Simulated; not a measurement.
# InB2 (built on the sites of a database entry of YAl2): phonon inputs changed, part 2 of 2

Which inputs matter for the phonons of InB2 (built on the sites of a database entry of YAl2), and which break the run?

DFT PBEsol, scalar-relativistic, plane waves, norm-conserving pseudopotentials.

So far. Step 2 (Modes at Γ): Before it was imposed, the acoustic sum rule was missed by 8.2e-5 eV/Å². Small misses are needed for a sound result but don't prove that mesh and cutoff are converged. The lowest optical mode is imaginary, 512.4i cm⁻¹, so the energy falls along it.

The structure was built from a prototype and need not be the compound's stable phase.

## Step 4: Test: a typed displacement of 0.01 Å

The change under test: a typed displacement of 0.01 Å. A short step drowns in force noise and a long one picks up anharmonic terms. Against the base run the input also has finite displacements, to which this key belongs, in place of linear response, in the unit cell.

input.yaml

```yaml
crystal:
  lattice:
    - [0.0, 3.296251107, 3.296251107]
    - [3.296251107, 0.0, 3.296251107]
    - [3.296251107, 3.296251107, 0.0]
  atoms:
    - { symbol: In, position: [0.75, 0.75, 0.75] }
    - { symbol: In, position: [0.5, 0.5, 0.5] }
    - { symbol: B, position: [0.125, 0.625, 0.125] }
    - { symbol: B, position: [0.125, 0.125, 0.625] }
    - { symbol: B, position: [0.625, 0.125, 0.125] }
    - { symbol: B, position: [0.125, 0.125, 0.125] }
kpoints:
  mp_grid: { grid: [12, 12, 12] }
hamiltonian:
  xc: pbesol
  pseudopotentials: { kind: nc }
scf:
  occupations: { method: methfessel_paxton, width: 0.2 }
output:
  eigenvalues: true
phonons:
  method: fd
  supercell: [1, 1, 1]
  amplitude: 0.01
```

Command:

```console
dft run input.yaml --threads 8 --pin off --max-ram 14336MiB --backend cpu --events-out ev --progress --plain --runs-dir out
```

Numbers of over 12 decimals in the logs are rounded to 6 here.

What it wrote:

```text
[...]
Crystal: 6 atoms, lattice volume = 71.629 Å³
Basis set: ecut = 1034.032677 eV, 5329 PW (Γ), exchange–correlation on 100×100×100 points (8 copies of the dense FFT grid, shifted against one another)
Bands: 25, of which v1, the nominal top of the filled ones, is band 19 counted from 1 (18 counted from 0)
Symmetry: 48 space group operations
k-points: 72 of 1728
[...]
SCF iter   1: F=—  HF=-3918.016048 eV  |F-HF|=—  |Δ(HF+E_count)|=         —  Δρ=2.88e-2  dr2=1.57e0  ethr=3.10e-3  ⟨swp⟩=5.7  Hψ=7398  notcnv=0
[...]
SCF iter   8: F=-3917.511402 eV  HF=-3917.511402 eV  |F-HF|=6.32e-11  |Δ(HF+E_count)|=   1.55e-9  S|Δr|=    0.00e0  Δρ=3.49e-7  dr2=7.89e-11  ethr=2.63e-12  ⟨swp⟩=13.0  Hψ=11663  notcnv=0
SCF 1 converged in 8 iterations: F = -3917.511402 eV  dr2 = 7.89e-11
Symmetry: 4 space group operations
k-points: 280 of 1728 (time reversal used)
[...]
SCF iter   6: F=-3917.511094 eV  HF=-3917.511094 eV  |F-HF|=3.41e-11  |Δ(HF+E_count)|=  2.19e-10  S|Δr|=    0.00e0  Δρ=2.29e-7  dr2=5.62e-11  ethr=1.00e-12  ⟨swp⟩=7.0  Hψ=36452  notcnv=0
SCF 2 converged in 6 iterations: F = -3917.511094 eV  dr2 = 5.62e-11
Symmetry: 2 space group operations
k-points: 476 of 1728 (time reversal used)
[...]
SCF iter   1: F=—  HF=-3917.511541 eV  |F-HF|=—  |Δ(HF+E_count)|=         —  Δρ=2.84e-4  dr2=9.49e-5  ethr=1.37e-7  ⟨swp⟩=3.1  Hψ=72396  notcnv=0  defer=123
eigensolver tolerance schedule calibrated: the retry pair's looser diagonalisation under-reported the residual by θ = 0.45 (0.10/decade); ethr = c·dr2/N_el runs at the constant in force after the calibration composes with the one it found (an armed cap, an earlier calibration), c = 9.3e-2
[...]
SCF iter   2: F=—  HF=-3917.511523 eV  |F-HF|=—  |Δ(HF+E_count)|=   1.80e-5  S|Δr|=    0.00e0  Δρ=1.69e-4  dr2=3.55e-5  ethr=1.37e-7  ⟨swp⟩=1.6  Hψ=11991  notcnv=0  defer=123
[...]
SCF iter   6: F=-3917.511404 eV  HF=-3917.511404 eV  |F-HF|=6.82e-12  |Δ(HF+E_count)|=  3.37e-11  S|Δr|=    0.00e0  Δρ=1.77e-7  dr2=1.69e-11  ethr=1.00e-12  ⟨swp⟩=6.4  Hψ=59045  notcnv=0
SCF 3 converged in 6 iterations: F = -3917.511404 eV  dr2 = 1.69e-11
Symmetry: 6 space group operations
k-points: 189 of 1728 (time reversal used)
[...]
SCF iter   6: F=-3917.511850 eV  HF=-3917.511850 eV  |F-HF|=2.73e-11  |Δ(HF+E_count)|=  7.11e-10  S|Δr|=    0.00e0  Δρ=1.69e-7  dr2=3.38e-11  ethr=1.00e-12  ⟨swp⟩=7.3  Hψ=24789  notcnv=0
SCF 4 converged in 6 iterations: F = -3917.511850 eV  dr2 = 3.38e-11
[...]
SCF iter   4: F=-3917.511850 eV  HF=-3917.511850 eV  |F-HF|=4.09e-12  |Δ(HF+E_count)|=  5.55e-11  S|Δr|=    0.00e0  Δρ=1.71e-7  dr2=1.24e-11  ethr=1.00e-12  ⟨swp⟩=7.0  Hψ=22485  notcnv=0
SCF 5 converged in 4 iterations: F = -3917.511850 eV  dr2 = 1.24e-11
SCF converged after 8 iterations
[...]
Free energy (F): -3917.511402 eV
[...]
Internal energy: -3917.512925 eV  (E = F + TS)
E sigma→0 (E₀):  -3917.511783 eV
Entropy (-TS):   0.001523 eV (0.254 meV/atom)
Fermi energy:    12.565312 eV
[...]
--- Band table (eV; the first three rows and the last of 72) ---
  k-point 0: bands = [... 15 lower, 9.2546, 9.2546, 9.2546, 9.5090, 11.5714, 11.5714, 13.4693, 13.4693, ... 2 higher]
  k-point 1: bands = [... 15 lower, 9.4957, 9.4957, 9.5497, 10.3582, 11.2140, 11.2140, 12.8645, 13.9658, ... 2 higher]
  k-point 2: bands = [... 15 lower, 9.7901, 9.7901, 9.9520, 10.7998, 10.7998, 11.6136, 12.3341, 14.9642, ... 2 higher]
  k-point 71: bands = [... 15 lower, 9.0528, 10.2536, 10.2536, 14.2939, 14.2939, 14.3657, 14.3657, 16.5689, ... 2 higher]
--- Phonons: 4 displaced members + reference (amplitude 0.01 Å, Σ member SCF iterations 22) ---
  symmetry images taken by strict's conditions (phonons.symmetry_images: auto; settled by no image being taken that strict refuses)
  ASR residual: 2.768e-4 → 0.000e0 eV/Å²; symmetrization residual: 5.338e-5 eV/Å²
  largest component of a force at the reference: 1.4e-17 eV/Å
  ASR residual per site (eV/Å²): 2.77e-4 2.77e-4 1.22e-4 1.22e-4 1.22e-4 1.22e-4
[...]
density of states and harmonic sums: on the 16×16×16 q-mesh, interpolated from the force constants of a 1×1×1 supercell (no non-analytic term)
  largest difference from the sums on the solved wave vectors: F 4.78e-1 eV, S 5.90e-4 and C_V 2.07e-4 eV/K
  zero-point energy: 0.095090 eV/cell   skipped modes (ω ≤ 0): 1100, of them read as no rigid motion or as one in doubt: 1097 (7.683e0 modes/cell left out, lowest -512.36 cm⁻¹)   left out of the sums: 4.27e-1 of the cell's modes: C_V's classical limit lies that fraction below 3 k_B per atom; for a crystal, a wire or a layer, F and S can be off by more, and a phonons.interpolated_qmesh denser along its periods is the remedy for the sampling
```

It took 35 s on 8 threads of Intel Xeon Platinum 8488C (Sapphire Rapids), shared host; peak memory 2.3 GiB; 4.4 min of CPU time.

This step gave:

```
sum-rule residual before enforcement : 2.77e-4 eV/Å²
```

Patterns of degenerate modes are one choice out of their space. Modes at Γ, with each element's share of the kinetic energy (negative means imaginary):

```tsv
mode	frequency (cm⁻¹)	symmetry	In %	B %
1	-512.4	T1u	1	99
2	-512.4	T1u	1	99
3	-512.4	T1u	1	99
4	-503.1	A2u	0	100
5	-271.6	Eu	0	100
6	-271.6	Eu	0	100
7	0.0	acoustic	84	16
8	0.0	acoustic	84	16
9	0.0	acoustic	84	16
10	157.6	T2g	100	0
11	157.6	T2g	100	0
12	157.6	T2g	100	0
13	208.7	T1u	15	85
14	208.7	T1u	15	85
15	208.7	T1u	15	85
16	230.2	T2u	0	100
17	230.2	T2u	0	100
18	230.2	T2u	0	100
```

With finite displacements and a typed displacement of 0.01 Å in place of linear response, the modes at Γ move by up to 0.1 cm⁻¹.

## Step 5: What came out

```
highest optical mode at the zone centre (no LO-TO term), base                           : 230 cm⁻¹
lowest optical zone-centre mode, base                                                   : -512 cm⁻¹
highest optical mode at the zone centre (no LO-TO term), a typed displacement of 0.01 Å : 230 cm⁻¹
lowest optical zone-centre mode, a typed displacement of 0.01 Å                         : -512 cm⁻¹
```

With a larger cell the run was stopped at its time limit after 241 s, which says nothing on the setting. With finite displacements and a typed displacement of 0.01 Å in place of linear response, the modes at Γ move by up to 0.1 cm⁻¹. The base run itself has imaginary modes: it ran to its end, but the structure is not a minimum. With no gap, or one that is small against the smearing, the frequencies hang on the k mesh and the smearing, most of all near Kohn anomalies. The starting cell was built on a prototype and not taken from a measurement, so the phase need not exist. These are harmonic frequencies at zero temperature: anharmonic shifts, linewidths and thermal expansion are left out.

[Logs are printed without paths, hosts, clocks, repeated set-up lines and the standing remarks that a program may print on its own settings, such as how far it seeks lower states.]

[Hosts, paths, dates, database ids (printed as entryN), source tags and the programs' standing remarks are cut or masked in the printed files.]
